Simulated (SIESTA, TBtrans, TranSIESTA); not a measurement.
## graphene, current along armchair, 3 cells wide; a Co atom over a ring: electron transport

Wanted: T(E) and the current-voltage curve of graphene, current along armchair, 3 cells wide; a Co atom over a ring. The current runs along the third cell vector; the first and last atoms are layers of the leads.

Calculated with SIESTA 5.4.2, TranSIESTA 5.4.2 and TBtrans 5.4.2; PBE, numerical atomic orbitals (SZ), PseudoDojo norm-conserving files converted to PSML; Green functions with half-infinite leads, in the first sound run; inputs show where later runs differ.

### Step 1. The starting structure

The cell holds 97 atoms: 96 C and 1 Co. Its edges and angles: a = 7.380 Å, b = 12.000 Å, c = 34.087 Å, α = 90.0°, β = 90.0°, γ = 90.0°. Regions: left electrode layer, 24 atoms (24 C); scattering region, 49 atoms (48 C and 1 Co); right electrode layer, 24 atoms (24 C). Vacuum lies along b. The structure's axis is c.

### Step 2. The electrode

First the electrode alone: a periodic run of one principal layer, saved for the self-energies. Its Fermi level is the reference for all that follows.

Input file ELEC.fdf:

```
SystemLabel ELEC
NumberOfAtoms 24
NumberOfSpecies 2
%block ChemicalSpeciesLabel
  1 6 C
  2 27 Co
%endblock ChemicalSpeciesLabel
LatticeConstant 1.0 Ang
%block LatticeVectors
  7.380000 0.000000 0.000000
  0.000000 12.000000 0.000000
  0.000000 0.000000 8.521690
%endblock LatticeVectors
AtomicCoordinatesFormat Ang
%block AtomicCoordinatesAndAtomicSpecies
  0.000000 6.000000 0.355141 1
  2.460000 6.000000 0.355141 1
  4.920000 6.000000 0.355141 1
  0.000000 6.000000 1.775281 1
  2.460000 6.000000 1.775281 1
  4.920000 6.000000 1.775281 1
  1.230000 6.000000 2.485564 1
  3.690000 6.000000 2.485564 1
  6.150000 6.000000 2.485564 1
  1.230000 6.000000 3.905704 1
  3.690000 6.000000 3.905704 1
  6.150000 6.000000 3.905704 1
  0.000000 6.000000 4.615986 1
  2.460000 6.000000 4.615986 1
  4.920000 6.000000 4.615986 1
  0.000000 6.000000 6.036126 1
  2.460000 6.000000 6.036126 1
  4.920000 6.000000 6.036126 1
  1.230000 6.000000 6.746409 1
  3.690000 6.000000 6.746409 1
  6.150000 6.000000 6.746409 1
  1.230000 6.000000 8.166549 1
  3.690000 6.000000 8.166549 1
  6.150000 6.000000 8.166549 1
%endblock AtomicCoordinatesAndAtomicSpecies
%block DM.InitSpin
%endblock DM.InitSpin
XC.Functional GGA
XC.Authors PBE
PAO.BasisSize SZ
PAO.EnergyShift 0.01 Ry
PAO.SplitNorm 0.15
Mesh.Cutoff 300 Ry
ElectronicTemperature 300 K
Spin polarized
MaxSCFIterations 200
SCF.MustConverge true
SCF.DM.Tolerance 0.0001
SCF.H.Tolerance 0.001 eV
SCF.Mixer.Method Pulay
SCF.Mixer.Weight 0.05
SCF.Mixer.History 10
WriteMullikenPop 1
%block kgrid.MonkhorstPack
  10 0 0 0.0
  0 1 0 0.0
  0 0 12 0.0
%endblock kgrid.MonkhorstPack
Diag.ParallelOverK true
TS.HS.Save true
TS.DE.Save true
```

Launch:

```console
$ OMP_NUM_THREADS=1 mpirun -n 4 siesta ELEC.fdf > main.lead.out
```

The program printed:

```text
[set-up: chosen lines alone; mixer, timer, moment and ruler lines and repeats of a warning are left out throughout]
                           *  WELCOME TO SIESTA  *
reinit: Reading from file ELEC.fdf
*** WARNING:  FDF module: fdf_read: block DM.InitSpin is empty...
reinit: System Label: ELEC
Semicore shell(s) with  8 electrons included in the valence for Co
%block PAO.Basis                 # Define Basis set
# WARNING: This information might be incomplete!
C                     2                    # Species label, number of l-shells
 n=2   0   1                         # n, l, Nzeta
   4.484
   1.000
 n=2   1   1                         # n, l, Nzeta
   5.436
   1.000
Co                    4                    # Species label, number of l-shells
 n=3   0   1                         # n, l, Nzeta
   2.290
   1.000
 n=4   0   1                         # n, l, Nzeta
   6.393
   1.000
 n=3   1   1                         # n, l, Nzeta
   2.537
   1.000
 n=3   2   1                         # n, l, Nzeta
   3.921
   1.000
%endblock PAO.Basis
siesta: System type = slab
initatomlists: Number of atoms, orbitals, and projectors:     24    96   192
redata: Spin configuration                          = collinear
redata: Mesh Cutoff                                 =   300.0000 Ry
redata: Max. number of SCF Iter                     =      200
Total number of electrons:    96.000000
siesta: k-grid: Number of k-points = 66
Attempting to read DM from file... Failed...
InitMesh: MESH = 80 x 128 x 90 = 921600
InitMesh: Mesh cutoff (required, used) =   300.000   308.273 Ry
[...]
iscf     Eharris(eV)        E_KS(eV)     FreeEng(eV)     dDmax    Ef(eV) dHmax(eV)
   scf:    1    -3847.004981    -3892.146667    -3892.147861  0.683801 -5.381030  1.629686
   scf:    2    -3892.148409    -3892.147538    -3892.148732  0.000222 -5.446810  1.547742
   scf:    3    -3892.163482    -3892.155544    -3892.156738  0.004180 -6.689769  0.001352
   scf:    4    -3892.155544    -3892.155544    -3892.156738  0.000013 -6.690477  0.000614
SCF Convergence by DM+H criterion
max |DM_out - DM_in|         :     0.0000129534
max |H_out - H_in|      (eV) :     0.0006136533
SCF cycle converged after 4 iterations
[...]
siesta: E_KS(eV) =            -3892.1555
[...]
Max    0.011610    constrained
[...]
siesta: Final energy (eV):
siesta:  Band Struct. =   -1564.741660
siesta:       Kinetic =    2489.665975
siesta:       Hartree =    9557.747181
siesta:         Edftu =       0.000000
siesta:       Eso     =       0.000000
siesta:    Ext. field =       0.000000
siesta:         Exch. =   -1231.431692
siesta:         Corr. =    -122.925676
siesta:     Bulk bias =       0.000000
siesta:   Exch.-corr. =   -1354.357368
siesta:  Ion-electron =  -21694.568728
siesta:       Ion-ion =    7109.357396
siesta:       Ekinion =       0.000000
siesta: D3 dispersion =       0.000000
siesta:         Total =   -3892.155544
siesta:         Fermi =      -6.690477
[...]
WARNING: BASIS_ENTHALPY and BASIS_HARRIS_ENTHALPY files are deprecated. They will be removed in future releases.
[...]
Mulliken Atomic Populations:
Atom #   charge [q] valence [e]      Sz [e]  Species
     1    -0.000000    4.000000    0.000000  C
     2     0.000002    3.999998    0.000000  C
     3     0.000002    3.999998    0.000000  C
     4    -0.000003    4.000003    0.000000  C
     5    -0.000001    4.000001    0.000000  C
     6    -0.000001    4.000001    0.000000  C
     7    -0.000001    4.000001    0.000000  C
     8    -0.000003    4.000003    0.000000  C
     9    -0.000001    4.000001    0.000000  C
    10     0.000002    3.999998    0.000000  C
    11    -0.000000    4.000000    0.000000  C
    12     0.000002    3.999998    0.000000  C
    13    -0.000000    4.000000    0.000000  C
    14     0.000002    3.999998    0.000000  C
    15     0.000002    3.999998    0.000000  C
    16    -0.000003    4.000003    0.000000  C
    17    -0.000001    4.000001    0.000000  C
    18    -0.000001    4.000001    0.000000  C
    19    -0.000001    4.000001    0.000000  C
    20    -0.000003    4.000003    0.000000  C
    21    -0.000001    4.000001    0.000000  C
    22     0.000002    3.999998    0.000000  C
    23    -0.000000    4.000000    0.000000  C
    24     0.000002    3.999998    0.000000  C
-------------------------------------------
 Total    -0.000000                0.000000
[...]
Job completed
Job completed
```

Elapsed: 3.5 s, on 4 MPI ranks of Intel Xeon Platinum 8488C (Sapphire Rapids), shared host; peak memory 0.8 GiB.

Numbers from this step:

* free energy: -3892.1567 eV
* Fermi energy: -6.690 eV
* orbitals: 96
* largest coupling past the next principal layer: 0 eV

SIESTA lists orbital radii in bohr. The longest on the lead's atoms, 5.44 bohr, is 2.88 Å, so two such orbitals overlap up to 5.75 Å; the nearest atoms of layers two apart are 9.31 Å apart. The projectors of the pseudopotentials let the Hamiltonian reach a little farther than the overlap.

A principal layer may touch only the next one. The stored Hamiltonian has no element past the next layer.

### Step 3. The junction at zero bias

This step: PBE, numerical atomic orbitals (SZ), PseudoDojo norm-conserving files converted to PSML; open system by non-equilibrium Green functions (TranSIESTA 5.4.2).

Now the junction itself. A periodic cycle gives a start, then the density is found from Green functions with open boundaries, summed on a complex contour that starts below the deepest valence shell.

Input file DEV.fdf:

```
SystemLabel DEV
NumberOfAtoms 97
NumberOfSpecies 2
%block ChemicalSpeciesLabel
  1 6 C
  2 27 Co
%endblock ChemicalSpeciesLabel
LatticeConstant 1.0 Ang
%block LatticeVectors
  7.380000 0.000000 0.000000
  0.000000 12.000000 0.000000
  0.000000 0.000000 34.086760
%endblock LatticeVectors
AtomicCoordinatesFormat Ang
%block AtomicCoordinatesAndAtomicSpecies
  0.000000 6.000000 0.355141 1
  2.460000 6.000000 0.355141 1
  4.920000 6.000000 0.355141 1
  0.000000 6.000000 1.775281 1
  2.460000 6.000000 1.775281 1
  4.920000 6.000000 1.775281 1
  1.230000 6.000000 2.485564 1
  3.690000 6.000000 2.485564 1
  6.150000 6.000000 2.485564 1
  1.230000 6.000000 3.905704 1
  3.690000 6.000000 3.905704 1
  6.150000 6.000000 3.905704 1
  0.000000 6.000000 4.615986 1
  2.460000 6.000000 4.615986 1
  4.920000 6.000000 4.615986 1
  0.000000 6.000000 6.036126 1
  2.460000 6.000000 6.036126 1
  4.920000 6.000000 6.036126 1
  1.230000 6.000000 6.746409 1
  3.690000 6.000000 6.746409 1
  6.150000 6.000000 6.746409 1
  1.230000 6.000000 8.166549 1
  3.690000 6.000000 8.166549 1
  6.150000 6.000000 8.166549 1
  0.000000 6.000000 8.876831 1
  2.460000 6.000000 8.876831 1
  4.920000 6.000000 8.876831 1
  0.000000 6.000000 10.296971 1
  2.460000 6.000000 10.296971 1
  4.920000 6.000000 10.296971 1
[... 61 atom lines left out ...]
  1.230000 6.000000 32.311479 1
  3.690000 6.000000 32.311479 1
  6.150000 6.000000 32.311479 1
  1.230000 6.000000 33.731618 1
  3.690000 6.000000 33.731618 1
  6.150000 6.000000 33.731618 1
%endblock AtomicCoordinatesAndAtomicSpecies
%block DM.InitSpin
  45 0.50
  46 2.00
  56 0.50
  58 0.50
  60 0.50
%endblock DM.InitSpin
XC.Functional GGA
XC.Authors PBE
PAO.BasisSize SZ
PAO.EnergyShift 0.01 Ry
PAO.SplitNorm 0.15
Mesh.Cutoff 300 Ry
ElectronicTemperature 300 K
Spin polarized
MaxSCFIterations 200
SCF.MustConverge true
SCF.DM.Tolerance 0.002
SCF.H.Tolerance 0.03 eV
TS.SCF.DM.Tolerance 0.0001
TS.SCF.H.Tolerance 2.205e-04 Ry
SCF.Mixer.Method Pulay
SCF.Mixer.Weight 0.05
SCF.Mixer.History 10
WriteMullikenPop 1
%block kgrid.MonkhorstPack
  10 0 0 0.0
  0 1 0 0.0
  0 0 2 0.0
%endblock kgrid.MonkhorstPack
%block TS.Elecs
  Left
  Right
%endblock TS.Elecs
%block TS.Elec.Left
  HS ELEC.TSHS
  DM-init bulk
  chemical-potential Left
  semi-inf-direction -A3
  electrode-position 1
  bulk true
  Eta 0.0001 eV
  Out-of-core true
  tbt.Out-of-core false
%endblock TS.Elec.Left
%block TS.Elec.Right
  HS ELEC.TSHS
  DM-init bulk
  chemical-potential Right
  semi-inf-direction +A3
  electrode-position end -1
  bulk true
  Eta 0.0001 eV
  Out-of-core true
  tbt.Out-of-core false
%endblock TS.Elec.Right
%block TS.ChemPots
  Left
  Right
%endblock TS.ChemPots
%block TS.ChemPot.Left
  mu V/2
  contour.eq
    begin
      C-Left
      T-Left
    end
%endblock TS.ChemPot.Left
%block TS.Contour.C-Left
  part circle
  from -120.0 eV + V/2 to -10 kT + V/2
  points 40
  method g-legendre
%endblock TS.Contour.C-Left
%block TS.Contour.T-Left
  part tail
  from prev to inf
  points 10
  method g-fermi
%endblock TS.Contour.T-Left
%block TS.ChemPot.Right
  mu -V/2
  contour.eq
    begin
      C-Right
      T-Right
    end
%endblock TS.ChemPot.Right
%block TS.Contour.C-Right
  part circle
  from -120.0 eV - V/2 to -10 kT - V/2
  points 40
  method g-legendre
%endblock TS.Contour.C-Right
%block TS.Contour.T-Right
  part tail
  from prev to inf
  points 10
  method g-fermi
%endblock TS.Contour.T-Right
TS.Elecs.Neglect.Principal true
TS.Contours.Eq.Pole 2.5 eV
%block TS.Contours.nEq
  neq
%endblock TS.Contours.nEq
%block TS.Contour.nEq.neq
  part line
  from -|V|/2 - 5 kT to |V|/2 + 5 kT
  delta 0.02 eV
  method mid-rule
%endblock TS.Contour.nEq.neq
SaveElectrostaticPotential true
DM.UseSaveDM true
SolutionMethod transiesta
TS.Voltage 0 eV
TS.SCF.dQ.Converge false
TS.Contours.nEq.Eta 0.005 eV
```

Launch:

```console
$ OMP_NUM_THREADS=1 mpirun -n 4 siesta DEV.fdf > main.scf0.out
```

The program printed:

```text
[the stored log is cut in its middle, and the cycles with open boundaries fall in the cut; a charge line ahead of the cut is that of the start]
[set-up: chosen lines alone; mixer, timer, moment and ruler lines and repeats of a warning are left out throughout]
                           *  WELCOME TO SIESTA  *
reinit: Reading from file DEV.fdf
reinit: System Label: DEV
Semicore shell(s) with  8 electrons included in the valence for Co
# WARNING: This information might be incomplete!
siesta: System type = slab
initatomlists: Number of atoms, orbitals, and projectors:     97   394   786
redata: Spin configuration                          = collinear
redata: Mesh Cutoff                                 =   300.0000 Ry
redata: Max. number of SCF Iter                     =      200
Total number of electrons:   401.000000
siesta: k-grid: Number of k-points = 12
Electrode: Left has very few k-points in the semi-infinite direction, at least 20 is recommended.
ts: Voltage                                         =    0.0000 Volts
ts: Electronic temperature                          =  300.000000 K
ts: Solution method                                 =    BTD
ts:           >> Electrodes <<
ts: >> Left
ts:   Semi-infinite direction for electrode         = negative wrt. E3
ts:   Chemical shift                                =    0.000000 eV
ts:   Electronic temperature                        =  300.000000 K
ts:   Bulk H, S in electrode region                 =    T
ts: >> Right
ts:   Semi-infinite direction for electrode         = positive wrt. E3
ts:   Chemical shift                                =    0.000000 eV
ts:   Electronic temperature                        =  300.000000 K
ts:   Bulk H, S in electrode region                 =    T
ts:            >> Residual contour <<
ts:    Number of poles                              =   16
ts:          >> Equilibrium contour <<
 Left principal cell is perfect!
 Right principal cell is perfect!
Attempting to read DM, EDM from TSDE file... Failed...
Attempting to read DM from file... Failed...
transiesta: Initialization run using siesta
InitMesh: MESH = 80 x 128 x 360 = 3686400
InitMesh: Mesh cutoff (required, used) =   300.000   308.273 Ry
[...]
iscf     Eharris(eV)        E_KS(eV)     FreeEng(eV)     dDmax    Ef(eV) dHmax(eV)
   scf:    1   -18164.331232   -19272.140315   -19272.164616  0.992751 -3.844566185.081859
   scf:    2   -19210.759676   -19658.840782   -19658.852619  0.950809 -6.601149 74.787634
   scf:    3   -19715.452699   -19689.558823   -19689.565753  0.094425 -6.364979 53.456500
   scf:    4   -19727.766822   -19725.351567   -19725.370654  0.671234 -5.370288  1.550978
   scf:    5   -19682.859233   -19710.930950   -19710.953540  0.429107 -6.346230 33.345885
   scf:    6   -19614.732783   -19669.467606   -19669.477118  0.332401 -7.260661 68.581736
   scf:    7   -19683.969697   -19720.736464   -19720.745790  0.903712 -5.979824 19.852878
   scf:    8   -19616.931533   -19679.434726   -19679.449912  0.772510 -5.632002 61.072494
   scf:    9   -19736.723234   -19724.725311   -19724.733749  0.795020 -6.200880  8.499536
   scf:   10   -19725.374121   -19725.068758   -19725.077965  0.011929 -6.248394  6.737741
   scf:   11   -19723.018027   -19725.066051   -19725.081546  0.154758 -6.546479  6.583212
   scf:   12   -19725.785669   -19725.618264   -19725.631599  0.070410 -6.457597  1.038871
   scf:   13   -19722.375041   -19724.606046   -19724.615642  0.109216 -6.351589  9.024432
   scf:   14   -19725.703641   -19725.220536   -19725.231097  0.025696 -6.395997  5.650749
   scf:   15   -19725.725641   -19725.517317   -19725.528890  0.027228 -6.431184  2.900212
   scf:   16   -19725.678680   -19725.622636   -19725.634837  0.020282 -6.421646  1.253263
   scf:   17   -19725.619519   -19725.621524   -19725.633724  0.001427 -6.411813  1.300716
   scf:   18   -19725.643436   -19725.634705   -19725.647085  0.007062 -6.428493  0.675251
   scf:   19   -19725.637029   -19725.635982   -19725.648396  0.001057 -6.427569  0.565545
   scf:   20   -19725.638759   -19725.637478   -19725.649931  0.001623 -6.431936  0.403875
   scf:   21   -19725.639441   -19725.639114   -19725.651689  0.004705 -6.437838  0.044697
   scf:   22   -19725.638936   -19725.639077   -19725.651684  0.001419 -6.439160  0.065119
   scf:   23   -19725.638821   -19725.638966   -19725.651595  0.001299 -6.440354  0.116177
   scf:   24   -19725.639211   -19725.639139   -19725.651738  0.000969 -6.439061  0.024947
SCF Convergence by DM+H criterion
max |DM_out - DM_in|         :     0.0009686604
max |H_out - H_in|      (eV) :     0.0249469929
SCF cycle converged after 24 iterations
[...]
*  WELCOME TO TRANSIESTA  *
[...]
transiesta: Initializing bulk DM in electrodes.
[...]
[... cut ...]
[...]
transiesta: Charge distribution, target =    401.00000
Total charge                  [Q]  :    201.30467    199.66839    400.97306
Device                        [D]  :    102.86399    101.22991
Left                          [E1] :    45.59062     45.59062
Left                 / device [C1] :     2.42745      2.42622
Right                         [E2] :    45.59062     45.59062
Right                / device [C2] :     2.42261      2.42164
Other                         [O]  :      2.40938      2.40938
Excess charge                [dQ]  : -2.69392E-02
[...]
siesta: Final energy (eV):
siesta:  Band Struct. =   -7002.051943
siesta:       Kinetic =   11936.876565
siesta:       Hartree =   43149.178763
siesta:         Edftu =       0.000000
siesta:       Eso     =       0.000000
siesta:    Ext. field =       0.000000
siesta:         Exch. =   -5674.451053
siesta:         Corr. =    -527.448577
siesta:     Bulk bias =       0.000000
siesta:   Exch.-corr. =   -6201.899630
siesta:  Ion-electron =  -98737.030672
siesta:       Ion-ion =   30125.656850
siesta:       Ekinion =       0.000000
siesta: D3 dispersion =       0.000000
siesta:         Total =  -19727.218125
ts:         E-dN  =       0.000000
ts:     Band Stru =   -3975.696340
ts:       Kinetic =    7039.765419
ts:      Ion-elec =  -98523.642043
ts:         Total =  -24410.940642
siesta:         Fermi =      -6.439061
[...]
WARNING: BASIS_ENTHALPY and BASIS_HARRIS_ENTHALPY files are deprecated. They will be removed in future releases.
[...]
dhscf: Vacuum level (max, mean) =    0.323482   -0.187203 eV
[...]
Job completed
Job completed
```

The job ended after 2 min (4 MPI ranks; peak memory 1.4 GiB).

Numbers from this step:

```
orbitals                         : 394
excess charge of the open region : -0.0269 e
```

Mulliken moment by element, in μB:

| element | atoms | mean | spread (r.m.s.) | least | largest |
| --- | --- | --- | --- | --- | --- |
| C | 96 | 0.00 | 0.00 | -0.01 | 0.00 |
| Co | 1 | 1.85 | 0.00 | 1.85 | 1.85 |

The atoms farthest from the mean of their element:

| atom | x, y, z (Å) | Mulliken moment (μB) |
| --- | --- | --- |
| C49 | 6.15, 6.00, 16.69 | -0.01 |
| C44 | 3.69, 6.00, 15.27 | -0.01 |
| C48 | 3.69, 6.00, 16.69 | -0.01 |
| C45 | 6.15, 6.00, 15.27 | -0.01 |
| C52 | 4.92, 6.00, 17.40 | -0.01 |
| C59 | 1.23, 6.00, 20.95 | -0.01 |
| C42 | 4.92, 6.00, 14.56 | -0.01 |
| C31 | 1.23, 6.00, 11.01 | -0.01 |

The open region is not held to a fixed charge; it ends 0.027 electron under neutrality, which is small. The largest force on an atom between the electrode layers and over 3 Å from them is 2.2 eV/Å, so this geometry lies well off its minimum at this level.

(Continued in part 2 of 5.)

[Logs are printed without paths, hosts, clocks, repeated set-up lines and the standing remarks that a program may print on its own settings, such as how far it seeks lower states.]

[Hosts, paths, dates, database ids (printed as entryN), source tags and the programs' standing remarks are cut or masked in the printed files.]

[The hand estimate by Mott's formula is printed only where it lies within 25 % of the full integral.]
